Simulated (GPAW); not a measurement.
## H2 in line between two Na chains: converging a transmission

Wanted: a convergence study of zero-bias transport through H2 in line between two Na chains, with run times.

Calculated with GPAW 26.7.0; GPAW LCAO, PAW setups; Landauer transmission from Green's functions with principal layers (ASE), zero bias.

## (1) Starting point

The cell holds 14 atoms: 12 Na and 2 H. Its edges and angles: a = 9.000 Å, b = 9.000 Å, c = 40.741 Å, α = 90.0°, β = 90.0°, γ = 90.0°. Regions: left lead, 6 atoms (6 Na); channel, 2 atoms (2 H); right lead, 6 atoms (6 Na). Vacuum lies along a and b. The structure is stacked along c, and the current runs across the ab planes.

## (2) The reference run

All settings start at ordinary values; they are then varied in turn, with meshes following the cell where its length changes.

Input file run.py:

```python
import json
import numpy as np
from ase import Atoms
from ase.transport.calculators import TransportCalculator
from gpaw import GPAW, FermiDirac
from gpaw.lcao.tools import get_lcao_hamiltonian
from scipy.linalg import eigh

# The junction with lead layers at both ends, along the third cell vector
device = Atoms(
    ['Na', 'Na', 'Na', 'Na', 'Na', 'Na', 'H', 'H', 'Na', 'Na', 'Na', 'Na', 'Na', 'Na'],
    positions=[
        [4.50000, 4.50000, 1.65000],
        [4.50000, 4.50000, 4.95000],
        [4.50000, 4.50000, 8.25000],
        [4.50000, 4.50000, 11.55000],
        [4.50000, 4.50000, 14.85000],
        [4.50000, 4.50000, 18.15000],
        [4.50000, 4.50000, 19.94570],
        [4.50000, 4.50000, 20.79570],
        [4.50000, 4.50000, 22.59140],
        [4.50000, 4.50000, 25.89140],
        [4.50000, 4.50000, 29.19140],
        [4.50000, 4.50000, 32.49140],
        [4.50000, 4.50000, 35.79140],
        [4.50000, 4.50000, 39.09140]],
    cell=[[9.0, 0.0, 0.0], [0.0, 9.0, 0.0], [0.0, 0.0, 40.7414]],
    pbc=True)

# One principal layer of the lead: the first 4 atoms of the device
lead = Atoms(
    ['Na', 'Na', 'Na', 'Na'],
    positions=[
        [4.50000, 4.50000, 1.65000],
        [4.50000, 4.50000, 4.95000],
        [4.50000, 4.50000, 8.25000],
        [4.50000, 4.50000, 11.55000]],
    cell=[[9.0, 0.0, 0.0], [0.0, 9.0, 0.0], [0.0, 0.0, 13.2]],
    pbc=True)

settings = dict(mode='lcao', basis='dzp', xc='LDA', h=0.2,
                occupations=FermiDirac(0.1), maxiter=250,
                mixer=dict(beta=0.1, nmaxold=8, weight=100.0),
                convergence=dict(density=0.0001))
energies = np.arange(-2, 2 + 1e-9, 0.05)
eta = 0.0001
n1, n2 = 1, 1
# k and -k transmit alike, so half of the mesh across the current serves
mesh = [(i, j) for i in range(n1) for j in range(n2) if (i, j) <= (-i % n1, -j % n2)]
weights = np.array([1 if (i, j) == (-i % n1, -j % n2) else 2 for i, j in mesh]) / (n1 * n2)

# [... helper functions left out ...]
fermi_lead = ground_state(lead, (1, 1, 9), 'lead.txt')
fermi_device = ground_state(device, (1, 1, 2), 'device.txt')
# [... loop over the mesh left out, but for ...]
        # Shift the lead onto the potential of the device's first layer
        shift = ((H[:, 0, 0] - H0[:, 0, 0]) / S0[0, 0]).real.mean()
# [...]
kT = 8.617333e-5 * 77
bias = [0.1, 0.2, 0.5, 1.0, 1.5, 2.0]
# [... integrals and printing left out ...]
```

Command:

```
$ OMP_NUM_THREADS=1 OPENBLAS_NUM_THREADS=1 python run.py
```

The log of the run:

```text
basis functions: device 214, principal layer 68
Fermi level: lead -2.6222 eV, device -2.5371 eV; lead shifted by 0.0018 eV
largest coupling past the next layer 2.46e-11 eV, largest misfit of the first layer 0.022 eV
  E-E_F (eV)   T (one spin)  [channel counts left out]
    -2.000    3.0689e-10
    -1.950    3.0547e-10
    -1.900    3.0400e-10
    -1.850    3.0248e-10
    -1.800    3.0091e-10
    -1.750    2.9927e-10
    -1.700    2.9757e-10
    -1.650    2.9578e-10
    -1.600    2.9389e-10
    -1.550    2.9189e-10
    -1.500    2.8973e-10
    -1.450    2.8737e-10
    -1.400    2.8474e-10
    -1.350    2.8172e-10
    -1.300    2.7813e-10
    -1.250    2.7364e-10
[...]
1.650    6.4458e-01
     1.700    6.5547e-01
     1.750    6.6800e-01
     1.800    6.8266e-01
     1.850    2.3963e+00
     1.900    2.6328e+00
     1.950    2.7244e+00
     2.000    2.7738e+00
conductance at 77 K: 0.68592 G0 a cell; thermopower 0.5628 uV/K
current from the zero-bias T(E) at 0.1 V: 5.3082 uA
current from the zero-bias T(E) at 0.2 V: 10.584 uA
current from the zero-bias T(E) at 0.5 V: 25.946 uA
current from the zero-bias T(E) at 1.0 V: 49.647 uA
current from the zero-bias T(E) at 1.5 V: 72.411 uA
current from the zero-bias T(E) at 2.0 V: 86.253 uA
```

The job ended after 67 s (1 thread of Arm Neoverse V1, shared host; peak memory 1.4 GiB).

Numbers from this step:

- conductance: 0.6859 G₀
- largest coupling past the next principal layer: 2.46e-11 eV
- largest misfit of the first principal layer: 0.02217 eV
- shift that aligns the lead: 0.001754 eV
- basis functions of the junction: 214
- basis functions of a principal layer: 68
- transmission at the Fermi level (one spin): 0.6863

One spin. Transmission, zone mean against energy, zero at the Fermi level:

energy (eV), transmission, zone mean and a bar:
```
   -2.000       0.00 
   -1.800       0.00 
   -1.600       0.00 
   -1.400       0.00 
   -1.200       0.00 
   -1.000       0.00 
   -0.800       0.71 ########
   -0.600       0.62 #######
   -0.400       0.64 #######
   -0.200       0.69 #######
    0.000       0.69 #######
    0.200       0.62 #######
    0.400       0.57 ######
    0.600       0.56 ######
    0.800       0.57 ######
    1.000       0.58 ######
    1.200       0.59 ######
    1.400       0.61 #######
    1.600       0.63 #######
    1.800       0.68 #######
    2.000       2.77 ##############################
```

Not self-consistent under bias; the bias window is split evenly. The current through one cell, from the zero-bias transmission by bias:

```
bias (V)  current through one cell, from the zero-bias transmission (μA)
   0.100                                                            5.31
   0.200                                                            10.6
   0.500                                                            25.9
   1.000                                                            49.6
   1.500                                                            72.4
   2.000                                                            86.3
```

Couplings past the next layer reach 2.5e-11 eV, small enough to drop; the matrix elements of the cell's first layer differ from the bulk lead's by up to 0.022 eV. That layer keeps its own values in the calculation, and only beyond it is the lead taken as perfect. The Fermi levels of lead and junction count from different zeros of potential, one for each periodic cell; with both set to zero, the small remaining shift is what aligns them. By hand: G = 0.6859 × 77.48 μS = 53.1 μS, a resistance of 18.8 kΩ; at 0.1 V a linear junction would pass 5.31 μA, and the integral over the bias window gives 5.31 μA.

## (3) Varying the density threshold: conv = 0.1

The Hamiltonian is taken from the last density. The density threshold is one of the tests that end the cycle; the energy must settle too, so a loose value may not be the test that decides.

run.py, as its differences from that of step 2:

```diff
@@ -43,3 +43,3 @@
                 mixer=dict(beta=0.1, nmaxold=8, weight=100.0),
-                convergence=dict(density=0.0001))
+                convergence=dict(density=0.1))
 energies = np.arange(-2, 2 + 1e-9, 0.05)
```

The log of the run:

```text
basis functions: device 214, principal layer 68
Fermi level: lead -2.6187 eV, device -2.5342 eV; lead shifted by 0.0033 eV
largest coupling past the next layer 2.46e-11 eV, largest misfit of the first layer 0.025 eV
  E-E_F (eV)   T (one spin)  [channel counts left out]
    -2.000    3.0582e-10
    -1.950    3.0441e-10
    -1.900    3.0295e-10
    -1.850    3.0145e-10
    -1.800    2.9988e-10
    -1.750    2.9826e-10
    -1.700    2.9656e-10
    -1.650    2.9478e-10
    -1.600    2.9291e-10
    -1.550    2.9091e-10
    -1.500    2.8877e-10
    -1.450    2.8642e-10
    -1.400    2.8380e-10
    -1.350    2.8080e-10
    -1.300    2.7722e-10
    -1.250    2.7275e-10
[...]
1.650    6.3889e-01
     1.700    6.5009e-01
     1.750    6.6307e-01
     1.800    6.7835e-01
     1.850    2.4679e+00
     1.900    2.6441e+00
     1.950    2.7222e+00
     2.000    2.7735e+00
conductance at 77 K: 0.69528 G0 a cell; thermopower 0.5986 uV/K
current from the zero-bias T(E) at 0.1 V: 5.3809 uA
current from the zero-bias T(E) at 0.2 V: 10.73 uA
current from the zero-bias T(E) at 0.5 V: 26.32 uA
current from the zero-bias T(E) at 1.0 V: 50.249 uA
current from the zero-bias T(E) at 1.5 V: 72.508 uA
current from the zero-bias T(E) at 2.0 V: 86.109 uA
```

The job ended after 48 s (1 thread; peak memory 1.4 GiB).

Numbers from this step:

```yaml
conductance: 0.6953 G₀
largest_misfit_of_the_first_principal_layer: 0.02494 eV
shift_that_aligns_the_lead: 0.003326 eV
transmission_at_the_fermi_level_one_spin: 0.6957
```

One spin. Transmission, zone mean against energy, zero at the Fermi level:

energy (eV), transmission, zone mean and a bar:
```
    -2.00       0.00 
    -1.85       0.00 
    -1.70       0.00 
    -1.60       0.00 
    -1.45       0.00 
    -1.30       0.00 
    -1.15       0.00 
    -1.05       0.00 
    -0.90       0.00 
    -0.75       0.56 ######
    -0.60       0.60 ######
    -0.50       0.62 #######
    -0.35       0.66 #######
    -0.20       0.70 ########
    -0.05       0.70 ########
     0.00       0.70 ########
     0.05       0.68 #######
     0.20       0.63 #######
     0.35       0.59 ######
     0.50       0.56 ######
     0.60       0.56 ######
     0.75       0.56 ######
     0.90       0.57 ######
     1.05       0.57 ######
     1.15       0.58 ######
     1.30       0.59 ######
     1.45       0.61 #######
     1.60       0.63 #######
     1.70       0.65 #######
     1.85       2.47 ###########################
     2.00       2.77 ##############################
```

Not self-consistent under bias; the bias window is split evenly. Current through one cell, from the zero-bias transmission against bias:

```
bias (V)  current through one cell, from the zero-bias transmission (μA)
   0.100                                                            5.38
   0.200                                                            10.7
   0.500                                                            26.3
   1.000                                                            50.2
   1.500                                                            72.5
   2.000                                                            86.1
```

The conductance, 0.695 G₀, lies 1.4 % above that of the base run.

## (4) Varying the density threshold: conv = 0.01

run.py, as its differences from that of step 3:

```diff
@@ -43,3 +43,3 @@
                 mixer=dict(beta=0.1, nmaxold=8, weight=100.0),
-                convergence=dict(density=0.1))
+                convergence=dict(density=0.01))
 energies = np.arange(-2, 2 + 1e-9, 0.05)
```

The log of the run:

```text
basis functions: device 214, principal layer 68
Fermi level: lead -2.6187 eV, device -2.5342 eV; lead shifted by 0.0033 eV
largest coupling past the next layer 2.46e-11 eV, largest misfit of the first layer 0.025 eV
  E-E_F (eV)   T (one spin)  [channel counts left out]
    -2.000    3.0582e-10
    -1.950    3.0441e-10
    -1.900    3.0295e-10
    -1.850    3.0145e-10
    -1.800    2.9988e-10
    -1.750    2.9826e-10
    -1.700    2.9656e-10
    -1.650    2.9478e-10
    -1.600    2.9291e-10
    -1.550    2.9091e-10
    -1.500    2.8877e-10
    -1.450    2.8642e-10
    -1.400    2.8380e-10
    -1.350    2.8080e-10
    -1.300    2.7722e-10
    -1.250    2.7275e-10
[...]
1.650    6.3889e-01
     1.700    6.5009e-01
     1.750    6.6307e-01
     1.800    6.7835e-01
     1.850    2.4679e+00
     1.900    2.6441e+00
     1.950    2.7222e+00
     2.000    2.7735e+00
conductance at 77 K: 0.69528 G0 a cell; thermopower 0.5986 uV/K
current from the zero-bias T(E) at 0.1 V: 5.3809 uA
current from the zero-bias T(E) at 0.2 V: 10.73 uA
current from the zero-bias T(E) at 0.5 V: 26.32 uA
current from the zero-bias T(E) at 1.0 V: 50.249 uA
current from the zero-bias T(E) at 1.5 V: 72.508 uA
current from the zero-bias T(E) at 2.0 V: 86.109 uA
```

It took 48 s on 1 thread; peak memory 1.4 GiB.

One spin. The transmission, zone mean by energy, zero at the Fermi level:

energy (eV), transmission, zone mean and a bar:
```
    -2.00       0.00 
    -1.90       0.00 
    -1.80       0.00 
    -1.70       0.00 
    -1.55       0.00 
    -1.45       0.00 
    -1.35       0.00 
    -1.25       0.00 
    -1.15       0.00 
    -1.05       0.00 
    -0.90       0.00 
    -0.80       0.68 #######
    -0.70       0.56 ######
    -0.60       0.60 ######
    -0.50       0.62 #######
    -0.40       0.64 #######
    -0.25       0.69 #######
    -0.15       0.71 ########
    -0.05       0.70 ########
     0.00       0.70 ########
     0.05       0.68 #######
     0.15       0.65 #######
     0.25       0.61 #######
     0.40       0.58 ######
     0.50       0.56 ######
     0.60       0.56 ######
     0.70       0.56 ######
     0.80       0.56 ######
     0.90       0.57 ######
     1.05       0.57 ######
     1.15       0.58 ######
     1.25       0.59 ######
     1.35       0.59 ######
     1.45       0.61 #######
     1.55       0.62 #######
     1.70       0.65 #######
     1.80       0.68 #######
     1.90       2.64 #############################
     2.00       2.77 ##############################
```

Not self-consistent under bias; the bias window is split evenly. Current through one cell, from the zero-bias transmission against bias:

```
bias (V)  current through one cell, from the zero-bias transmission (μA)
   0.100                                                            5.38
   0.200                                                            10.7
   0.500                                                            26.3
   1.000                                                            50.2
   1.500                                                            72.5
   2.000                                                            86.1
```

The conductance, 0.695 G₀, lies 1.4 % above that of the base run.

## (5) Density threshold: conv = 0.001

run.py, as its differences from that of step 4:

```diff
@@ -43,3 +43,3 @@
                 mixer=dict(beta=0.1, nmaxold=8, weight=100.0),
-                convergence=dict(density=0.01))
+                convergence=dict(density=0.001))
 energies = np.arange(-2, 2 + 1e-9, 0.05)
```

The log of the run:

```text
basis functions: device 214, principal layer 68
Fermi level: lead -2.6212 eV, device -2.5368 eV; lead shifted by 0.0005 eV
largest coupling past the next layer 2.46e-11 eV, largest misfit of the first layer 0.022 eV
  E-E_F (eV)   T (one spin)  [channel counts left out]
    -2.000    3.0716e-10
    -1.950    3.0574e-10
    -1.900    3.0428e-10
[...]
1.950    2.7196e+00
     2.000    2.7700e+00
conductance at 77 K: 0.68665 G0 a cell; thermopower 0.5549 uV/K
current from the zero-bias T(E) at 0.1 V: 5.3139 uA
current from the zero-bias T(E) at 0.2 V: 10.595 uA
current from the zero-bias T(E) at 0.5 V: 25.975 uA
current from the zero-bias T(E) at 1.0 V: 49.728 uA
current from the zero-bias T(E) at 1.5 V: 72.414 uA
current from the zero-bias T(E) at 2.0 V: 86.21 uA
```

Elapsed: 58 s, on 1 thread; peak memory 1.4 GiB.

One spin. Transmission, zone mean against energy, zero at the Fermi level:

```
energy (eV)  transmission, zone mean
      -2.00                  3.1e-10
      -1.90                  3.0e-10
      -1.80                  3.0e-10
      -1.70                  3.0e-10
      -1.55                  2.9e-10
      -1.45                  2.9e-10
      -1.35                  2.8e-10
      -1.25                  2.7e-10
      -1.15                  2.6e-10
      -1.05                  2.2e-10
      -0.90                   1.9e-9
      -0.80                    0.694
      -0.70                    0.596
      -0.60                    0.616
      -0.50                    0.625
      -0.40                    0.639
      -0.25                    0.676
      -0.15                    0.695
      -0.05                    0.695
       0.00                    0.687
       0.05                    0.675
       0.15                    0.642
       0.25                    0.609
       0.40                    0.572
       0.50                    0.561
       0.60                    0.559
       0.70                    0.562
       0.80                    0.567
       0.90                    0.572
       1.05                    0.579
       1.15                    0.584
       1.25                    0.590
       1.35                    0.599
       1.45                    0.611
       1.55                    0.625
       1.70                    0.654
       1.80                    0.681
       1.90                     2.63
       2.00                     2.77
```

The conductance equals that of the base run to 0.2 %.

## (6) Varying the density threshold: conv = 1e-06

run.py, as its differences from that of step 5:

```diff
@@ -43,3 +43,3 @@
                 mixer=dict(beta=0.1, nmaxold=8, weight=100.0),
-                convergence=dict(density=0.001))
+                convergence=dict(density=1e-06))
 energies = np.arange(-2, 2 + 1e-9, 0.05)
```

The log of the run:

```text
basis functions: device 214, principal layer 68
Fermi level: lead -2.6222 eV, device -2.5371 eV; lead shifted by 0.0012 eV
largest coupling past the next layer 2.46e-11 eV, largest misfit of the first layer 0.022 eV
  E-E_F (eV)   T (one spin)  [channel counts left out]
    -2.000    3.0689e-10
    -1.950    3.0547e-10
    -1.900    3.0401e-10
[...]
1.950    2.7228e+00
     2.000    2.7724e+00
conductance at 77 K: 0.68588 G0 a cell; thermopower 0.5592 uV/K
current from the zero-bias T(E) at 0.1 V: 5.3079 uA
current from the zero-bias T(E) at 0.2 V: 10.583 uA
current from the zero-bias T(E) at 0.5 V: 25.944 uA
current from the zero-bias T(E) at 1.0 V: 49.642 uA
current from the zero-bias T(E) at 1.5 V: 72.397 uA
current from the zero-bias T(E) at 2.0 V: 86.233 uA
```

Run time: 88 s. Hardware: 1 thread; peak memory 1.4 GiB.

One spin. Table of transmission, zone mean by energy, zero at the Fermi level:

energy (eV), transmission, zone mean and a bar:
```
   -2.000       0.00 
   -1.800       0.00 
   -1.600       0.00 
   -1.400       0.00 
   -1.200       0.00 
   -1.000       0.00 
   -0.800       0.71 ########
   -0.600       0.62 #######
   -0.400       0.64 #######
   -0.200       0.69 #######
    0.000       0.69 #######
    0.200       0.62 #######
    0.400       0.57 ######
    0.600       0.56 ######
    0.800       0.57 ######
    1.000       0.58 ######
    1.200       0.59 ######
    1.400       0.61 #######
    1.600       0.63 #######
    1.800       0.68 #######
    2.000       2.77 ##############################
```

The conductance equals that of the base run to 0.2 %.

## (7) Convergence in the density threshold

The runs and the base run on one axis.

This step: convergence of the conductance (GPAW 26.7.0).

Conductance against log10 of the density threshold:

```
log10 of the density threshold  conductance (G₀)
                         -6.00             0.686
                         -4.00             0.686
                         -3.00             0.687
                         -2.00             0.695
                         -1.00             0.695
```

## (8) Periods in a principal layer

A principal layer must be long enough that orbitals couple only to the neighbouring layers.

This step: GPAW LCAO, PAW setups; Landauer transmission from Green's functions with principal layers (ASE), zero bias (GPAW 26.7.0).

run.py, as its differences from that of step 6:

```diff
@@ -29,11 +29,9 @@
 
-# One principal layer of the lead: the first 4 atoms of the device
+# One principal layer of the lead: the first 2 atoms of the device
 lead = Atoms(
-    ['Na', 'Na', 'Na', 'Na'],
+    ['Na', 'Na'],
     positions=[
         [4.50000, 4.50000, 1.65000],
-        [4.50000, 4.50000, 4.95000],
-        [4.50000, 4.50000, 8.25000],
-        [4.50000, 4.50000, 11.55000]],
-    cell=[[9.0, 0.0, 0.0], [0.0, 9.0, 0.0], [0.0, 0.0, 13.2]],
+        [4.50000, 4.50000, 4.95000]],
+    cell=[[9.0, 0.0, 0.0], [0.0, 9.0, 0.0], [0.0, 0.0, 6.6]],
     pbc=True)
@@ -43,3 +41,3 @@
                 mixer=dict(beta=0.1, nmaxold=8, weight=100.0),
-                convergence=dict(density=1e-06))
+                convergence=dict(density=0.0001))
 energies = np.arange(-2, 2 + 1e-9, 0.05)
@@ -52,3 +50,3 @@
 # [... helper functions left out ...]
-fermi_lead = ground_state(lead, (1, 1, 9), 'lead.txt')
+fermi_lead = ground_state(lead, (1, 1, 17), 'lead.txt')
 fermi_device = ground_state(device, (1, 1, 2), 'device.txt')
```

The log of the run:

```text
LinAlgError: The leading minor of order 33 of B is not positive definite. The factorization of B could not be completed and no eigenvalues or eigenvectors were computed.
```

The job ended after 61 s (1 thread; peak memory 1.4 GiB).

The run ended with an error.

The program's message: “LinAlgError: The leading minor of order 33 of B is not positive definite. The factorization of B could not be completed and no eigenvalues or eigenvectors were computed.”

(Part 1 of 3 ends here.)

[Logs are printed without paths, hosts, clocks, repeated set-up lines and the standing remarks that a program may print on its own settings, such as how far it seeks lower states.]

[Hosts, paths, dates, database ids (printed as entryN), source tags and the programs' standing remarks are cut or masked in the printed files.]
